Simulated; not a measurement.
# Os (P6_3/mmc): electron–phonon coupling and resistivity, part 2 of 3

How good a conductor is Os (P6_3/mmc) when only phonons scatter, and how much computing does the answer need?

DFT PBE, scalar-relativistic, plane waves, PAW; PAW set soft_1.

So far. Step 3 (Relaxing cell and atoms): The largest force is now zero by symmetry and the largest stress component 0.0023 GPa. Step 4 (Relaxing tightly for phonons): The largest force is now zero by symmetry and the largest stress component 7.2e-4 GPa, small enough for phonons. The relaxed cell has a = 2.752, c = 4.353 Å (conventional setting).

**5. Coupling and resistivity: q 3×3×2, k 9×9×6, scattering 18×18×8**

Phonons, couplings and the Boltzmann equation in one run.

The input, input.yaml:

```yaml
crystal:
  lattice:
    - [2.7516311303, 0.0, 0.0]
    - [-1.3758155652, 2.3829824607, 0.0]
    - [0.0, 0.0, 4.3532162547]
  atoms:
    - { symbol: Os, position: [0.3333333333, 0.6666666667, 0.25] }
    - { symbol: Os, position: [0.6666666667, 0.3333333333, 0.75] }
kpoints:
  mp_grid: { grid: [9, 9, 6] }
hamiltonian:
  xc: pbe
  pseudopotentials: { kind: paw, paw: { folder: soft_1 } }
scf:
  occupations: { method: methfessel_paxton, width: 0.2 }
output:
  eigenvalues: true
phonons:
  method: dfpt
  qmesh: [3, 3, 2]
  temperatures: { t_max: 1000, t_step: 50 }
  qpath:
    path:
      - [[0.0, 0.0, 0.0], [0.5, 0.0, 0.0], [0.33333333, 0.33333333, 0.0], [0.0, 0.0, 0.0], [0.0, 0.0, 0.5], [0.5, 0.0, 0.5], [0.33333333, 0.33333333, 0.5], [0.0, 0.0, 0.5]]
      - [[0.5, 0.0, 0.5], [0.5, 0.0, 0.0]]
    npoints: 6
  electrical_resistivity:
    mesh: [18, 18, 8]
    temperatures: [20.0, 50.0, 80.0, 100.0, 150.0, 200.0, 273.0, 300.0, 400.0, 500.0, 600.0, 800.0]
  superconductivity: { mesh: [18, 18, 8] }
```

On the command line:

```bash
> dft run input.yaml --threads 16 --pin off --max-ram 92160MiB --backend cuda --events-out ev --progress --plain --runs-dir out --max-vram 78GiB
```

Numbers of over 12 decimals in the logs are rounded to 6 here.

What it wrote:

```text
[...]
Crystal: 2 atoms, lattice volume = 28.544 Å³
Basis set: ecut = 420 eV, 573 PW (Γ), exchange–correlation on 40×40×60 points (8 copies of the dense FFT grid, shifted against one another)
Bands: 20, of which v1, the nominal top of the filled ones, is band 16 counted from 1 (15 counted from 0)
Symmetry: 24 space group operations
k-points: 48 of 486
[...]
SCF iter   1: F=—  HF=-22772.149469 eV  |F-HF|=—  |Δ(HF+E_count)|=         —  Δρ=6.04e-2  dr2=9.06e-1  ethr=3.10e-3  ⟨swp⟩=4.5  Hψ=8125  notcnv=0
automatic band count: the SCF goes on with 24 bands, as 20 were too few: they end inside the smearing window of the response
[...]
SCF iter   2: F=—  HF=-22771.942043 eV  |F-HF|=—  |Δ(HF+E_count)|=   2.07e-1  S|Δr|=    0.00e0  Δρ=3.61e-2  dr2=3.14e-1  ethr=2.83e-3  ⟨swp⟩=2.0  Hψ=1742  notcnv=0  defer=22
[...]
SCF iter   8: F=-22771.846003 eV  HF=-22771.846003 eV  |F-HF|=0.00e0  |Δ(HF+E_count)|=  2.98e-10  S|Δr|=    0.00e0  Δρ=1.45e-7  dr2=1.69e-12  ethr=1.00e-12  ⟨swp⟩=6.3  Hψ=5732  notcnv=0
SCF 1 converged in 8 iterations: F = -22771.846003 eV  dr2 = 1.69e-12
[...]
NSCF: frozen V_eff on 48 k-points, pencils in batches of 32, up to order 96
[...]
NSCF: frozen V_eff on 48 k-points
[...]
DFPT response loops at q = (0, 0, 0) (fractional): preconditioner auto → Kerker (q_TF=auto, 2.781 Å⁻¹) (partly filled bands, converged f_vac=0.000); β = 1.00, the filter's whole step (`scf.mixing.beta` (0.50) is not read by the response loops under this deck's `scf.mixing.preconditioner`; to damp them name `kerker` or `kerker_dos`, under which they read `scf.mixing.beta`, and type it under 1.00, their step now; both keys bind the ground state too); Anderson in place of MSR1; while a model of the screening serves, it and β = 1 on shorter waves in the place of filter and β
[...]
Bands: 24, of which v1, the nominal top of the filled ones, is band 16 counted from 1 (15 counted from 0)
[...]
SCF iter   1: F=—  HF=-22772.149469 eV  |F-HF|=—  |Δ(HF+E_count)|=         —  Δρ=6.04e-2  dr2=9.06e-1  ethr=3.10e-3  ⟨swp⟩=4.5  Hψ=4496  notcnv=0
[...]
SCF iter   3: F=—  HF=-22771.846153 eV  |F-HF|=—  |Δ(HF+E_count)|=   9.59e-2  S|Δr|=    0.00e0  Δρ=2.02e-3  dr2=6.15e-4  ethr=9.82e-4  ⟨swp⟩=2.0  Hψ=1778  notcnv=0  defer=22
[...]
SCF 2 converged in 8 iterations: F = -22771.846003 eV  dr2 = 1.68e-12
[...]
SCF converged after 8 iterations
[...]
mean free path at 50 K (of a tensor a third of its trace): 352 nm by what each carries, 272 by the Fermi surface alone
  Hall coefficient in a weak field at 50 K (a third of the trace): 1.039e-10 m³/C (as a tensor it moves by 16.6 % between the two finest meshes); by each state's relaxation time: 1.005e-10 m³/C; by a constant relaxation time: 2.187e-11 m³/C
[...]
the resistivity times a path that all electrons share, by the Fermi surface of the deck's mesh alone (a third of the trace): 5.891e-16 Ω·m²
  not converged in the mesh (λ; λ_tr; the resistivity at 20 K by 20.31 %; the resistivity at 50 K by 5.39 %; the resistivity at 80 K by 7.16 %; the resistivity at 100 K by 7.85 %; the resistivity at 150 K by 8.40 %; the resistivity at 200 K by 8.39 %; the resistivity at 273 K by 8.22 %; the resistivity at 300 K by 8.16 %; the resistivity at 400 K by 7.91 %; the resistivity at 500 K by 7.70 %; the resistivity at 600 K [...]
  vibrations of 18 cells: unjudged by the run; compare a larger repeat
  the changes of the potential over all sites missed a rigid shift's by 0.00 % (the site terms' by 0.00 %)
  at the force constants' own smearing the fine mesh and the k-points of their solves give squared frequencies that differ by 13.1 % of the larger at the most, at (0.3333, 0.3333, 0)
--- Superconductivity: potentials and phonons of a 3×3×2 supercell ---
           mesh         λ    ħω_log (meV)  μ* declared at (meV)
        18×18×8    0.4325          19.164               19.930
          9×9×4    0.4270          19.156               19.881
  λ by the species' shares of the modes' patterns: Os 0.4325
  with the Fermi level up to 26.9 meV (the hardest mode) off, states and modes as they are: density of states 0.6151 to 0.6200 /eV of one spin and cell, λ 0.4305 to 0.4343
  transition temperature on the deck's mesh (K), isotropic and anisotropic, restricted to the Fermi surface (FSR) and over the full bandwidth (FBW), and the last with the density of states resolved in a narrower window:
        μ*   McMillan   Allen–Dynes      iso. FSR      iso. FBW    aniso. FSR    aniso. FBW  narrow window
      0.08      2.059         2.094         1.998         1.999         2.082         2.080          2.080
      0.10      1.417         1.439         1.341         1.341         1.416         1.415          1.415
      0.12      0.912         0.925         0.841         0.841         0.905         0.905          0.905
      0.13      0.709         0.719         0.646         0.646         0.704         0.704          0.704
      0.14      0.537         0.545         0.484         0.484         0.536         0.536          0.536
      0.16      0.282         0.285         0.249         0.249         0.288         0.288          0.288
      0.20      0.045         0.045    none_found    none_found    none_found    none_found     none_found
  none_found: no transition down to 0.1 K
  isotope coefficients −∂ln Tc/∂ln M under μ* = 0.13, the force constants as they are, of the isotropic transitions restricted to the Fermi surface and over the full bandwidth: Os 0.267 and 0.268
  gaps at the Fermi level over the full bandwidth under μ* = 0.1, 0.354 K: 0.125 to 0.252 meV
[...]
not converged in the mesh (the transition temperature): between neighbouring meshes, the two finest first, λ moves by 1.28 % and the anisotropic transition temperature over the full bandwidth at μ* = 0.13 by 7.89 %; converged means that the two finest part by at most 2.00 % and 5.00 %
  vibrations of 18 cells: unjudged by the run; compare a larger repeat
[...]
```

It took 33 s on 1 × NVIDIA GB200 with 16 threads of Arm Neoverse V2, shared host; peak memory 3.1 GiB.

Numbers from this step:

```
zero-point energy                                                              : 0.06067 eV/cell
share of imaginary modes in the plain interpolation between solved wavevectors : 0
highest frequency, solved or plainly interpolated                              : 227.1 cm⁻¹
Debye temperature (second moment)                                              : 311 K
resistivity at 300 K                                                           : 8.23 μΩ cm, mean of the axes
coupling constant λ                                                            : 0.4325
density of states at the Fermi level                                           : 0.6174 states/eV a spin and cell
log mean phonon energy ħω_log                                                  : 19.16 meV
transport coupling constant λ_tr                                               : 0.5097, 0.5097, 0.445 (xx, yy, zz)
Drude plasma energy                                                            : 7.767, 7.767, 9.041 eV (xx, yy, zz)
resistivity times mean free path                                               : 6.564, 6.564, 4.546 × 10⁻¹⁶ Ω m² (xx, yy, zz)
second-moment phonon energy ħω₂                                                : 19.93 meV
coupling λ by branch                                                           : 0.0842, 0.0819, 0.0745, 0.0673, 0.065, 0.0596 (branches by rank of frequency)
```

Phonon-limited, linearised Boltzmann equation on a 18x18x8 mesh. Resistivity against temperature; values in μΩ cm:

| temperature (K) | along x | along z |
| --- | --- | --- |
| 20 | 0.00136 | 0.00106 |
| 50 | 0.239 | 0.171 |
| 80 | 1.15 | 0.784 |
| 100 | 1.95 | 1.30 |
| 150 | 3.94 | 2.59 |
| 200 | 5.81 | 3.80 |
| 273 | 8.39 | 5.46 |
| 300 | 9.31 | 6.06 |
| 400 | 12.7 | 8.24 |
| 500 | 16.0 | 10.4 |
| 600 | 19.2 | 12.4 |
| 800 | 25.7 | 16.6 |

By its own test the run is not converged in the mesh. λ = 0.432 and 8.23 μΩ cm at 300 K. The run's own test puts 8 % between its two finest meshes on the component of the resistivity at 300 K that moves most, so it is not converged.

**6. Resistivity: q 3×3×2, k 12×12×6, scattering 18×18×12**

The next rung changes the k mesh of the density and its response; the scattering mesh, which samples the Fermi surface.

input.yaml: that of step 5 with these lines changed.

```diff
@@ -9,3 +9,3 @@
 kpoints:
-  mp_grid: { grid: [9, 9, 6] }
+  mp_grid: { grid: [12, 12, 6] }
 hamiltonian:
@@ -27,4 +27,4 @@
   electrical_resistivity:
-    mesh: [18, 18, 8]
+    mesh: [18, 18, 12]
     temperatures: [20.0, 50.0, 80.0, 100.0, 150.0, 200.0, 273.0, 300.0, 400.0, 500.0, 600.0, 800.0]
-  superconductivity: { mesh: [18, 18, 8] }
+  superconductivity: { mesh: [18, 18, 12] }
```

What it wrote:

```text
[...]
Crystal: 2 atoms, lattice volume = 28.544 Å³
Basis set: ecut = 420 eV, 573 PW (Γ), exchange–correlation on 40×40×60 points (8 copies of the dense FFT grid, shifted against one another)
Bands: 20, of which v1, the nominal top of the filled ones, is band 16 counted from 1 (15 counted from 0)
Symmetry: 24 space group operations
k-points: 76 of 864
[...]
0.13      0.713         0.723         0.650         0.650         0.711         0.711          0.711
      0.14      0.541         0.548         0.487         0.488         0.542         0.542          0.542
      0.16      0.284         0.287         0.251         0.252         0.292         0.292          0.292
      0.20      0.045         0.046    none_found    none_found    none_found    none_found     none_found
  none_found: no transition down to 0.1 K
[...]
vibrations of 18 cells: unjudged by the run; compare a larger repeat
[...]
[key lines of the parts left out:]
SCF converged after 8 iterations
```

Elapsed: 37 s, on 1 × NVIDIA GB200 with 16 threads; peak memory 3.1 GiB; 6.1 min of CPU time.

Numbers from this step:

- zero-point energy: 0.05960 eV/cell
- highest frequency, solved or plainly interpolated: 221.6 cm⁻¹
- Debye temperature (second moment): 305 K
- resistivity at 300 K: 8.03 μΩ cm, mean of the axes
- coupling constant λ: 0.4328
- density of states at the Fermi level: 0.6182 states/eV a spin and cell
- log mean phonon energy ħω_log: 19.18 meV
- transport coupling constant λ_tr: 0.5057, 0.5057, 0.4564 (xx, yy, zz)
- Drude plasma energy: 7.854, 7.854, 9.189 eV (xx, yy, zz)
- resistivity times mean free path: 6.478, 6.478, 4.454 × 10⁻¹⁶ Ω m² (xx, yy, zz)
- coupling λ by branch: 0.0837, 0.082, 0.0766, 0.0662, 0.064, 0.0602 (branches by rank of frequency)

By its own test the run is not converged in the mesh. λ = 0.433 and 8.03 μΩ cm at 300 K, against 0.432 and 8.23 in the run with q 3×3×2, k 9×9×6, scattering 18×18×8 (+0.1 % and -2.4 %). The run's own test puts 7 % between its two finest meshes on the component of the resistivity at 300 K that moves most, more than that change.

**7. Electron–phonon run: q 6×6×3, k 18×18×9, scattering 24×24×12**

The next rung changes the q mesh, which sets the reach of the force constants and couplings; the k mesh of the density and its response; the scattering mesh, which samples the Fermi surface.

input.yaml, the sections that differ from step 6:

```yaml
kpoints:
  mp_grid: { grid: [18, 18, 9] }
phonons:
  method: dfpt
  qmesh: [6, 6, 3]
  temperatures: { t_max: 1000, t_step: 50 }
  qpath:
    path:
      - [[0.0, 0.0, 0.0], [0.5, 0.0, 0.0], [0.33333333, 0.33333333, 0.0], [0.0, 0.0, 0.0], [0.0, 0.0, 0.5], [0.5, 0.0, 0.5], [0.33333333, 0.33333333, 0.5], [0.0, 0.0, 0.5]]
      - [[0.5, 0.0, 0.5], [0.5, 0.0, 0.0]]
    npoints: 6
  electrical_resistivity:
    mesh: [24, 24, 12]
    temperatures: [20.0, 50.0, 80.0, 100.0, 150.0, 200.0, 273.0, 300.0, 400.0, 500.0, 600.0, 800.0]
  superconductivity: { mesh: [24, 24, 12] }
# crystal, hamiltonian, scf, output: as in step 6
```

What it wrote:

```text
[...]
Crystal: 2 atoms, lattice volume = 28.544 Å³
Basis set: ecut = 420 eV, 573 PW (Γ), exchange–correlation on 40×40×60 points (8 copies of the dense FFT grid, shifted against one another)
Bands: 20, of which v1, the nominal top of the filled ones, is band 16 counted from 1 (15 counted from 0)
Symmetry: 24 space group operations
k-points: 185 of 2916
[...]
0.20      0.034         0.034    none_found    none_found    none_found    none_found     none_found
  none_found: no transition down to 0.1 K
[...]
converged in the mesh: between neighbouring meshes, the two finest first, λ moves by 0.18 % and 19.69 % and the anisotropic transition temperature over the full bandwidth at μ* = 0.13 by 0.08 % and 183.30 %; converged means that the two finest part by at most 2.00 % and 5.00 %
  vibrations of 108 cells: unjudged by the run; compare a larger repeat
[...]
[key lines of the parts left out:]
SCF converged after 8 iterations
```

Run time: 97 s. Hardware: 1 × NVIDIA GB200 with 16 threads; peak memory 7.3 GiB.

Numbers from this step:

| Item | Value |
| --- | --- |
| zero-point energy | 0.05930 eV/cell |
| highest frequency, solved or plainly interpolated | 219.2 cm⁻¹ |
| Debye temperature (second moment) | 302 K |
| resistivity at 300 K | 7.739 μΩ cm, mean of the axes |
| coupling constant λ | 0.4248 |
| density of states at the Fermi level | 0.6158 states/eV a spin and cell |
| log mean phonon energy ħω_log | 19.27 meV |
| transport coupling constant λ_tr | 0.492, 0.492, 0.4518 (xx, yy, zz) |
| Drude plasma energy | 7.931, 7.931, 9.187 eV (xx, yy, zz) |
| resistivity times mean free path | 6.45, 6.45, 4.443 × 10⁻¹⁶ Ω m² (xx, yy, zz) |
| second-moment phonon energy ħω₂ | 20.01 meV |
| coupling λ by branch | 0.0817, 0.0806, 0.0754, 0.0653, 0.0622, 0.0596 (branches by rank of frequency) |

Some points of the scattering mesh along the symmetry lines, up to three branches each (those of largest λ), at most 39 rows; the frequencies are those of the scattering step, which can differ from the solved and plainly interpolated ones; single rows converge slowly. Mode couplings:

| q1 | q2 | q3 | branch | ħω (meV) | λ_q | half width (meV) |
| --- | --- | --- | --- | --- | --- | --- |
| 0.2917 | 0 | 0 | 1 | 13.45 | 0.0718 | 0.0251 |
| 0.2917 | 0 | 0 | 4 | 21.9 | 0.127 | 0.118 |
| 0.2917 | 0 | 0 | 6 | 24.08 | 0.106 | 0.119 |
| 0.4167 | 0.1667 | 0 | 2 | 17 | 0.304 | 0.17 |
| 0.4167 | 0.1667 | 0 | 4 | 18.96 | 0.292 | 0.203 |
| 0.4167 | 0.1667 | 0 | 5 | 19.72 | 0.167 | 0.126 |
| 0.1667 | 0.1667 | 0 | 3 | 20.6 | 0.0971 | 0.0797 |
| 0.1667 | 0.1667 | 0 | 4 | 22.46 | 0.132 | 0.129 |
| 0.1667 | 0.1667 | 0 | 5 | 23.48 | 0.0767 | 0.0818 |
| 0 | 0 | 0.25 | 1 | 7.42 | 0.0514 | 0.00548 |
| 0 | 0 | 0.25 | 4 | 18.63 | 0.0611 | 0.0411 |
| 0 | 0 | 0.25 | 5 | 18.63 | 0.0611 | 0.0411 |
| 0.1667 | 0 | 0.5 | 1 | 16.62 | 0.0518 | 0.0277 |
| 0.1667 | 0 | 0.5 | 2 | 16.62 | 0.0518 | 0.0277 |
| 0.1667 | 0 | 0.5 | 5 | 23.61 | 0.0374 | 0.0403 |
| 0.4583 | 0 | 0.5 | 1 | 15.94 | 0.117 | 0.0574 |
| 0.4583 | 0 | 0.5 | 2 | 15.94 | 0.117 | 0.0574 |
| 0.4583 | 0 | 0.5 | 3 | 18.23 | 0.1 | 0.0646 |
| 0.2917 | 0.2917 | 0.5 | 1 | 17.36 | 0.111 | 0.0645 |
| 0.2917 | 0.2917 | 0.5 | 2 | 17.36 | 0.111 | 0.0645 |
| 0.2917 | 0.2917 | 0.5 | 3 | 23.26 | 0.0827 | 0.0866 |
| 0 | 0 | 0.5 | 1 | 14.17 | 0.0398 | 0.0155 |
| 0 | 0 | 0.5 | 2 | 14.17 | 0.0398 | 0.0155 |
| 0 | 0 | 0.5 | 3 | 14.17 | 0.0398 | 0.0155 |
| 0.5 | 0 | 0 | 2 | 15.59 | 0.435 | 0.204 |
| 0.5 | 0 | 0 | 4 | 20.31 | 0.244 | 0.194 |
| 0.5 | 0 | 0 | 5 | 21.04 | 0.179 | 0.153 |

By its own test the run is not converged in the mesh. λ = 0.425 and 7.74 μΩ cm at 300 K, against 0.433 and 8.03 in the run with q 3×3×2, k 12×12×6, scattering 18×18×12 (-1.8 % and -3.6 %). The run's own test puts 7 % between its two finest meshes on the component of the resistivity at 300 K that moves most, more than that change.

[end of part 2 of 3]

[Logs are printed without paths, hosts, clocks, repeated set-up lines and the standing remarks that a program may print on its own settings, such as how far it seeks lower states.]

[Hosts, paths, dates, database ids (printed as entryN), source tags and the programs' standing remarks are cut or masked in the printed files.]
